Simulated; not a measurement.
# AsPb3N (built on the sites of a database entry of Ca3SbN): following an unstable mode, part 2 of 3

Wanted: the energy along a soft mode of AsPb3N (built on the sites of a database entry of Ca3SbN) and the structure at the end.

DFT r2SCAN, scalar-relativistic, plane waves, PAW.

So far. Step 4 (The mode frozen in, largest atomic shift 0.6 Å): The run ends at a pressure of -0.02 GPa, with forces up to 1.1 eV/Å. Step 5 (Energy along the mode, all amplitudes (two of the runs …): The lowest of the steps tried is the last one, at 0.6 Å, 75.5 meV/atom below the parent; the bottom of the well need not coincide with a step.

The structure was built from a prototype and need not be the compound's stable phase.

### 6. Relaxation from the frozen mode

Starting from the lowest point found, all atoms and the cell are let go, so that strain and other modes of the same symmetry can join in.

Input file input.yaml:

```yaml
crystal:
  lattice:
    - [5.4998917883, 0.0, 0.0]
    - [0.0, 5.4998917883, 0.0]
    - [0.0, 0.0, 5.4998917883]
  atoms:
    - { symbol: Pb, position: [0.0, 0.5050428313, 0.5] }
    - { symbol: Pb, position: [0.5, -0.0018183174, 0.5] }
    - { symbol: Pb, position: [0.5, 0.5050428313, 0.0] }
    - { symbol: As, position: [0.5, 0.4975317195, 0.5] }
    - { symbol: "N", position: [0.0, -0.1090930555, 0.0] }
kpoints:
  mp_grid: { grid: [8, 8, 8] }
hamiltonian:
  xc: r2scan
scf:
  occupations: { method: methfessel_paxton, width: 0.2 }
output:
  forces: true
  stress: true
  eigenvalues: true
relax:
  adjacent_minimum: "off"
  f_tol: 0.002
  max_steps: 120
  cell: { stress_tol: 0.03 }
```

Run with:

```console
$ dft run input.yaml --threads 4 --pin off --max-ram 14336MiB --backend cpu --events-out ev --progress --plain --runs-dir out
```

Numbers of over 12 decimals in the logs are rounded to 6 here.

The program printed:

```text
[...]
Crystal: 5 atoms, lattice volume = 166.365 Å³
Basis set: ecut = 500 eV, 4169 PW (Γ), exchange–correlation on 180×180×180 points (64 copies of the dense FFT grid, shifted against one another)
Bands: 38, of which v1, the nominal top of the filled ones, is band 31 counted from 1 (30 counted from 0)
Symmetry: 8 space group operations
[...]
k-points: 75 of 512 (time reversal used)
[...]
SCF iter   1: F=—  HF=-41004.504739 eV  |F-HF|=—  |Δ(HF+E_count)|=         —  Δρ=1.54e-2  dr2=1.03e0  dr2_τ=4.27e-2  ethr=1.77e-3  ⟨swp⟩=9.0  Hψ=14059  notcnv=0
[...]
SCF iter   8: F=-41004.452748 eV  HF=-41004.452748 eV  |F-HF|=1.86e-9  |Δ(HF+E_count)|=   2.72e-7  S|Δr|=    0.00e0  Δρ=3.84e-6  dr2=4.04e-8  dr2_τ=1.80e-9  ethr=1.61e-10  ⟨swp⟩=10.8  Hψ=14741  notcnv=0
SCF 1 converged in 8 iterations: F = -41004.452748 eV  dr2 = 4.04e-8
[...]
relax step   1: F+E_penalty+E_count = -41004.45274848 eV  Δ(F+E_penalty+E_count) = +0.000e0 eV  max|allowed force component| = 1.101e0 eV/Å  Δτ_max = 0.0000 Å  P = -0.020 GPa  Ω = 166.365 Å³  (8 SCF iters, dr2 threshold 1.00e-7 eV, accepted)
Crystal: 5 atoms, lattice volume = 166.764 Å³
[...]
iter 1 solved again at ethr=1.73e-4 eV; its pass at ethr=3.10e-3 eV (dr2=1.07e-1 eV) is discarded
[...]
SCF iter   7: F=-41004.915930 eV  HF=-41004.915931 eV  |F-HF|=1.37e-7  |Δ(HF+E_count)|=   6.31e-6  S|Δr|=    0.00e0  Δρ=1.76e-5  dr2=4.95e-7  dr2_τ=2.04e-8  ethr=8.06e-10  ⟨swp⟩=7.1  Hψ=15701  notcnv=0
SCF 2 converged in 7 iterations: F = -41004.915930 eV  dr2 = 4.95e-7
relax step   2: F+E_penalty+E_count = -41004.91593045 eV  Δ(F+E_penalty+E_count) = -4.632e-1 eV  max|allowed force component| = 1.347e0 eV/Å  Δτ_max = 0.1950 Å  P = -0.171 GPa  Ω = 166.764 Å³  energy of the carried Pulay correction = -2.570e-5 eV  (7 SCF iters, dr2 threshold 5.00e-7 eV, accepted)
Crystal: 5 atoms, lattice volume = 166.424 Å³
Basis set: ecut = 500 eV, 4209 PW (Γ), exchange–correlation on 180×180×180 points (64 copies of the dense FFT grid, shifted against one another)
[...]
SCF iter   7: F=-41005.478048 eV  HF=-41005.478048 eV  |F-HF|=2.57e-7  |Δ(HF+E_count)|=   6.94e-6  S|Δr|=    0.00e0  Δρ=1.52e-5  dr2=3.48e-7  dr2_τ=2.91e-8  ethr=8.06e-10  ⟨swp⟩=7.5  Hψ=14606  notcnv=0
SCF 3 converged in 7 iterations: F = -41005.478048 eV  dr2 = 3.48e-7
relax step   3: F+E_penalty+E_count = -41005.47804835 eV  Δ(F+E_penalty+E_count) = -5.621e-1 eV  max|allowed force component| = 1.354e0 eV/Å  Δτ_max = 0.1950 Å  P = -0.369 GPa  Ω = 166.424 Å³  energy of the carried Pulay correction = -3.799e-6 eV  (7 SCF iters, dr2 threshold 5.00e-7 eV, accepted)
[... from here on, the SCF cycles and remarks between the steps are left out ...]
relax step   4: F+E_penalty+E_count = -41006.10507894 eV  Δ(F+E_penalty+E_count) = -6.270e-1 eV  max|allowed force component| = 1.279e0 eV/Å  Δτ_max = 0.1950 Å  P = -0.743 GPa  Ω = 165.840 Å³  energy of the carried Pulay correction = +3.394e-5 eV  (8 SCF iters, dr2 threshold 5.00e-7 eV, accepted)
relax step   5: F+E_penalty+E_count = -41006.85674866 eV  Δ(F+E_penalty+E_count) = -7.517e-1 eV  max|allowed force component| = 1.082e0 eV/Å  Δτ_max = 0.1950 Å  P = -1.157 GPa  Ω = 164.060 Å³  energy of the carried Pulay correction = +1.497e-4 eV  (8 SCF iters, dr2 threshold 5.00e-7 eV, accepted)
relax step   6: F+E_penalty+E_count = -41007.49084854 eV  Δ(F+E_penalty+E_count) = -6.341e-1 eV  max|allowed force component| = 4.446e-1 eV/Å  Δτ_max = 0.1933 Å  P = -1.094 GPa  Ω = 161.112 Å³  energy of the carried Pulay correction = +3.444e-4 eV  (8 SCF iters, dr2 threshold 5.00e-7 eV, accepted)
relax step   7: F+E_penalty+E_count = -41007.74479352 eV  Δ(F+E_penalty+E_count) = -2.539e-1 eV  max|allowed force component| = 4.797e-1 eV/Å  Δτ_max = 0.0511 Å  P = -0.428 GPa  Ω = 158.205 Å³  energy of the carried Pulay correction = +5.398e-4 eV  (8 SCF iters, dr2 threshold 5.00e-7 eV, accepted)
relax step   8: F+E_penalty+E_count = -41008.13218115 eV  Δ(F+E_penalty+E_count) = -3.874e-1 eV  max|allowed force component| = 1.921e-1 eV/Å  Δτ_max = 0.1250 Å  P = +0.356 GPa  Ω = 154.375 Å³  energy of the carried Pulay correction = +8.026e-4 eV  (8 SCF iters, dr2 threshold 5.00e-7 eV, accepted)
relax step   9: F+E_penalty+E_count = -41008.25305962 eV  Δ(F+E_penalty+E_count) = -1.209e-1 eV  max|allowed force component| = 5.240e-1 eV/Å  Δτ_max = 0.0825 Å  P = +1.435 GPa  Ω = 151.702 Å³  energy of the carried Pulay correction = +9.898e-4 eV  (7 SCF iters, dr2 threshold 5.00e-7 eV, accepted)
relax step  10: F+E_penalty+E_count = -41008.30783438 eV  Δ(F+E_penalty+E_count) = -5.477e-2 eV  max|allowed force component| = 2.794e-1 eV/Å  Δτ_max = 0.0540 Å  P = -0.172 GPa  Ω = 158.187 Å³  energy of the carried Pulay correction = +5.410e-4 eV  (8 SCF iters, dr2 threshold 5.00e-7 eV, accepted)
relax step  11: F+E_penalty+E_count = -41008.31946265 eV  Δ(F+E_penalty+E_count) = -1.163e-2 eV  max|allowed force component| = 1.602e-1 eV/Å  Δτ_max = 0.0495 Å  P = -0.010 GPa  Ω = 157.078 Å³  energy of the carried Pulay correction = +6.165e-4 eV  (7 SCF iters, dr2 threshold 5.00e-7 eV, accepted)
relax step  12: F+E_penalty+E_count = -41008.33147425 eV  Δ(F+E_penalty+E_count) = -1.201e-2 eV  max|allowed force component| = 7.677e-2 eV/Å  Δτ_max = 0.0919 Å  P = +0.570 GPa  Ω = 155.108 Å³  energy of the carried Pulay correction = +7.518e-4 eV  (7 SCF iters, dr2 threshold 5.00e-7 eV, accepted)
relax step  13: F+E_penalty+E_count = -41008.33363994 eV  Δ(F+E_penalty+E_count) = -2.166e-3 eV  max|allowed force component| = 1.078e-1 eV/Å  Δτ_max = 0.0421 Å  P = -0.071 GPa  Ω = 157.216 Å³  energy of the carried Pulay correction = +6.070e-4 eV  (6 SCF iters, dr2 threshold 5.00e-7 eV, accepted)
relax step  14: F+E_penalty+E_count = -41008.33528644 eV  Δ(F+E_penalty+E_count) = -1.646e-3 eV  max|allowed force component| = 5.976e-2 eV/Å  Δτ_max = 0.0652 Å  P = -0.061 GPa  Ω = 157.866 Å³  energy of the carried Pulay correction = +5.628e-4 eV  (7 SCF iters, dr2 threshold 5.00e-7 eV, accepted)
relax step  15: F+E_penalty+E_count = -41008.33665419 eV  Δ(F+E_penalty+E_count) = -1.368e-3 eV  max|allowed force component| = 3.686e-3 eV/Å  Δτ_max = 0.0270 Å  P = +0.003 GPa  Ω = 157.443 Å³  energy of the carried Pulay correction = +5.916e-4 eV  (6 SCF iters, dr2 threshold 2.23e-7 eV, accepted)
relax step  16: F+E_penalty+E_count = -41008.33665655 eV  Δ(F+E_penalty+E_count) = -2.361e-6 eV  max|allowed force component| = 1.997e-3 eV/Å  Δτ_max = 0.0008 Å  P = -0.005 GPa  Ω = 157.453 Å³  energy of the carried Pulay correction = +5.909e-4 eV  (7 SCF iters, dr2 threshold 8.49e-10 eV, accepted)
relax step  17: F+E_penalty+E_count = -41008.34720861 eV  Δ(F+E_penalty+E_count) = -1.055e-2 eV  max|allowed force component| = 2.013e-3 eV/Å  Δτ_max = 0.0000 Å  P = +0.081 GPa  Ω = 157.453 Å³  stress off target by 2.34e-1 GPa  SCF on the basis re-selected at this cell (its energy is not comparable with the rows above)  (8 SCF iters)
relax step  18: F+E_penalty+E_count = -41008.34796732 eV  Δ(F+E_penalty+E_count) = -7.587e-4 eV  max|allowed force component| = 7.695e-3 eV/Å  Δτ_max = 0.0059 Å  P = -0.005 GPa  Ω = 157.946 Å³  energy of the carried Pulay correction = -3.061e-5 eV  (6 SCF iters, dr2 threshold 1.37e-7 eV, accepted)
relax step  19: F+E_penalty+E_count = -41008.34814659 eV  Δ(F+E_penalty+E_count) = -1.793e-4 eV  max|allowed force component| = 5.318e-3 eV/Å  Δτ_max = 0.0031 Å  P = +0.001 GPa  Ω = 158.018 Å³  energy of the carried Pulay correction = -3.538e-5 eV  (7 SCF iters, dr2 threshold 1.04e-8 eV, accepted)
relax step  20: F+E_penalty+E_count = -41008.34814775 eV  Δ(F+E_penalty+E_count) = -1.159e-6 eV  max|allowed force component| = 2.709e-3 eV/Å  Δτ_max = 0.0003 Å  P = -0.001 GPa  Ω = 158.032 Å³  energy of the carried Pulay correction = -3.631e-5 eV  (5 SCF iters, dr2 threshold 1.77e-9 eV, accepted)
relax step  21: F+E_penalty+E_count = -41008.34814867 eV  Δ(F+E_penalty+E_count) = -9.139e-7 eV  max|allowed force component| = 5.540e-5 eV/Å  Δτ_max = 0.0002 Å  P = +0.000 GPa  Ω = 158.029 Å³  energy of the carried Pulay correction = -3.608e-5 eV  (5 SCF iters, dr2 threshold 4.59e-10 eV, accepted)
[...]
SCF iter   1: F=—  HF=-41008.348184 eV  |F-HF|=—  |Δ(HF+E_count)|=         —  Δρ=1.04e-5  dr2=8.59e-9  dr2_τ=3.07e-8  ethr=1.06e-7  ⟨swp⟩=3.5  Hψ=20609  notcnv=0
eigensolver tolerance schedule: the retry pair's looser diagonalisation over-reported the residual by 7656.88 of it (diagonalisation noise at 0.36 of the residual, at the tolerance the schedule requests for it); recorded, not acted on — ethr = c·dr2/N_el stays at c = 1.0e-1
SCF iter   2: F=—  HF=-41008.348185 eV  |F-HF|=—  |Δ(HF+E_count)|=   1.02e-6  S|Δr|=    0.00e0  Δρ=7.30e-7  dr2=8.16e-10  dr2_τ=5.87e-11  ethr=1.39e-11  ⟨swp⟩=3.9  Hψ=7861  notcnv=0
[...]
SCF iter   5: F=-41008.348185 eV  HF=-41008.348185 eV  |F-HF|=0.00e0  |Δ(HF+E_count)|=  5.82e-11  S|Δr|=    0.00e0  Δρ=3.69e-8  dr2=4.00e-12  dr2_τ=1.10e-13  ethr=1.00e-12  ⟨swp⟩=8.2  Hψ=15503  notcnv=0
SCF 22 converged in 5 iterations: F = -41008.348185 eV  dr2 = 4.00e-12
relax step  22: F+E_penalty+E_count = -41008.34818543 eV  Δ(F+E_penalty+E_count) = -3.677e-5 eV  max|allowed force component| = 6.494e-5 eV/Å  Δτ_max = 0.0000 Å  P = +0.001 GPa  Ω = 158.029 Å³  stress off target by 1.15e-3 GPa  SCF on the basis re-selected at this cell (its energy is not comparable with the rows above)  (5 SCF iters)
[...]
SCF converged after 5 iterations
[...]
Free energy (F): -41008.348185 eV
[...]
Internal energy: -41008.350387 eV  (E = F + TS)
E sigma→0 (E₀):  -41008.348736 eV
Entropy (-TS):   0.002201 eV (0.440 meV/atom)
Fermi energy:    6.854737 eV
[...]
--- Forces (eV/Å), atoms counted from 1 ---
  atom   1  Pb     0.00000000    -0.00004076     0.00000000
  atom   2  Pb    -0.00000000     0.00006420    -0.00000000
  atom   3  Pb     0.00000000    -0.00004076    -0.00000000
  atom   4  As     0.00000000    -0.00003416     0.00000000
  atom   5  N      0.00000000     0.00004776     0.00000000
  max |Σ_I F_I| component: 3.71e-6 eV/Å
--- Stress (GPa, compression-positive) ---
        0.000611       0.000000       0.000000
        0.000000       0.001149       0.000000
        0.000000       0.000000       0.000611
  P = ⅓ Tr σ = 0.0008 GPa (0.008 kbar)
--- Band table (eV; the first three rows and the last of 75) ---
  k-point 0: bands = [... 27 lower, 4.9299, 5.1923, 5.1923, 6.5299, 8.3927, 8.3927, 8.5964, 8.8614, ... 3 higher]
  k-point 1: bands = [... 27 lower, 4.6778, 5.1228, 5.2907, 6.4837, 7.8678, 8.4117, 8.5437, 9.3292, ... 3 higher]
  k-point 2: bands = [... 27 lower, 4.8399, 4.9108, 5.2754, 6.0298, 7.5949, 8.4518, 8.5904, 9.8213, ... 3 higher]
  k-point 74: bands = [... 27 lower, 4.5964, 4.9898, 6.1632, 7.0961, 7.0961, 8.8404, 8.8404, 8.8426, ... 3 higher]
--- Relaxed structure (20 steps of the walk, 20 accepted, 2 SCFs on fresh bases) ---
  F+E_penalty+E_count = -41008.34818543 eV   max|allowed force component| = 6.494e-5 eV/Å   (the final SCF, on the basis selected at the relaxed cell)
  cell:  # Å, volume = 158.0287 Å³
    - [4.816935, 0, 0]
    - [0, 6.810744, 0.0]
    - [0, 0.0, 4.816935]
  atoms:
    - { symbol: Pb, position: [0, 0.638588, 0.5] }
    - { symbol: Pb, position: [0.5, -0.00209589, 0.5] }
    - { symbol: Pb, position: [0.5, 0.638588, 0.0] }
    - { symbol: As, position: [0.5, 0.390590, 0.5] }
    - { symbol: N, position: [0, -0.268964, 0] }
```

Run time: 11 min. Hardware: 4 threads of Arm Neoverse V1, shared host; peak memory 1.2 GiB.

Relaxation path:

```csv
step,energy less that of the first step (eV),largest force component (eV/Å),pressure (GPa),volume (Å³)
1,0.0000,1.1013,-0.02,166.37
2,-0.4632,1.3469,-0.17,166.76
3,-1.0253,1.3544,-0.37,166.42
4,-1.6523,1.2791,-0.74,165.84
5,-2.4040,1.0825,-1.16,164.06
6,-3.0381,0.4446,-1.09,161.11
7,-3.2920,0.4797,-0.43,158.20
8,-3.6794,0.1921,0.36,154.37
9,-3.8003,0.5240,1.43,151.70
10,-3.8551,0.2794,-0.17,158.19
11,-3.8667,0.1602,-0.01,157.08
12,-3.8787,0.0768,0.57,155.11
13,-3.8809,0.1078,-0.07,157.22
14,-3.8825,0.0598,-0.06,157.87
15,-3.8839,0.0037,0.00,157.44
16,-3.8839,0.0020,-0.01,157.45
17*,-3.8945,0.0020,0.08,157.45
18,-3.8952,0.0077,0.00,157.95
19,-3.8954,0.0053,0.00,158.02
20,-3.8954,0.0027,0.00,158.03
21,-3.8954,0.0001,0.00,158.03
22*,-3.8954,0.0001,0.00,158.03
```

Relaxation steps marked * repeat the geometry before them on a plane-wave basis chosen anew for their cell, so energy and pressure can jump there.

The run keeps the 8 symmetry operations that it works with, so distortions that break them were not tested.

| cell as run | before | after | change |
| --- | --- | --- | --- |
| a (Å) | 5.500 | 4.817 | -12.4 % |
| b (Å) | 5.500 | 6.811 | +23.8 % |
| c (Å) | 5.500 | 4.817 | -12.4 % |
| volume (Å³/atom) | 33.27 | 31.61 | -5.0 % |

The atoms that moved most (Å, as changes of fractional coordinates times the final cell):

| atom | dx | dy | dz | length |
| --- | --- | --- | --- | --- |
| N5 | 0.000 | -1.089 | 0.000 | 1.089 |
| Pb1 | 0.000 | 0.910 | 0.000 | 0.910 |
| Pb3 | 0.000 | 0.910 | 0.000 | 0.910 |
| As4 | 0.000 | -0.728 | 0.000 | 0.728 |

Final coordinates:

```xyz
5
Lattice="4.8169 0.0000 0.0000 0.0000 6.8107 0.0000 0.0000 0.0000 4.8169" Properties=species:S:1:pos:R:3 pbc="T T T"
Pb    0.0000    4.3493    2.4085
Pb    2.4085   -0.0143    2.4085
Pb    2.4085    4.3493    0.0000
As    2.4085    2.6602    2.4085
N     0.0000   -1.8318    0.0000
```

Numbers from this step:

```
pressure        : 7.90e-4 GPa
volume per atom : 31.61 Å³
```

The distorted start has space group P4mm; the relaxation ends in P4mm.

### 7. The new phase in its own primitive cell

The relaxed structure is symmetrised, reduced to its primitive cell and relaxed tightly, as its phonons need.

input.yaml, the sections that differ from step 6:

```yaml
crystal:
  lattice:
    - [4.8169345944, 0.0, 0.0]
    - [0.0, 4.8169345944, 0.0]
    - [0.0, 0.0, 6.8107442685]
  atoms:
    - { symbol: Pb, position: [0.0, 0.5, 0.3614118289] }
    - { symbol: Pb, position: [0.5, 0.5, 0.0020958912] }
    - { symbol: Pb, position: [0.5, 0.0, 0.3614118289] }
    - { symbol: As, position: [0.5, 0.5, 0.60941029] }
    - { symbol: "N", position: [0.0, 0.0, 0.2689641518] }
kpoints:
  mp_grid: { grid: [8, 8, 6] }
relax:
  adjacent_minimum: "off"
  f_tol: 0.001
  max_steps: 60
  cell: { stress_tol: 0.01 }
# hamiltonian, scf, output: as in step 6
```

The program printed:

```text
[...]
Crystal: 5 atoms, lattice volume = 158.029 Å³
Basis set: ecut = 500 eV, 4033 PW (Γ), exchange–correlation on 144×144×200 points (64 copies of the dense FFT grid, shifted against one another)
Bands: 38, of which v1, the nominal top of the filled ones, is band 31 counted from 1 (30 counted from 0)
Symmetry: 8 space group operations
[...]
--- Relaxed structure (6 steps of the walk, 6 accepted, 1 SCFs on fresh bases) ---
[...]
cell:  # Å, volume = 157.8713 Å³
    - [4.824967, 0, 0]
    - [0, 4.824967, 0.0]
    - [0, 0.0, 6.781325]
  atoms:
    - { symbol: Pb, position: [0, 0.5, 0.361293] }
    - { symbol: Pb, position: [0.5, 0.5, 0.00248375] }
    - { symbol: Pb, position: [0.5, 0, 0.361293] }
    - { symbol: As, position: [0.5, 0.5, 0.608711] }
    - { symbol: N, position: [0, 0, 0.269513] }
[key lines of the parts left out:]
SCF converged after 5 iterations
Free energy (F): -41008.354954 eV
Fermi energy:    6.874908 eV
P = ⅓ Tr σ = 0.0002 GPa (0.002 kbar)
```

Wall time 2.3 min (4 threads); peak memory 0.93 GiB; 9.1 min of CPU time.

[end of part 2 of 3]

[Logs are printed without paths, hosts, clocks, repeated set-up lines and the standing remarks that a program may print on its own settings, such as how far it seeks lower states.]

[Hosts, paths, dates, database ids (printed as entryN), source tags and the programs' standing remarks are cut or masked in the printed files.]
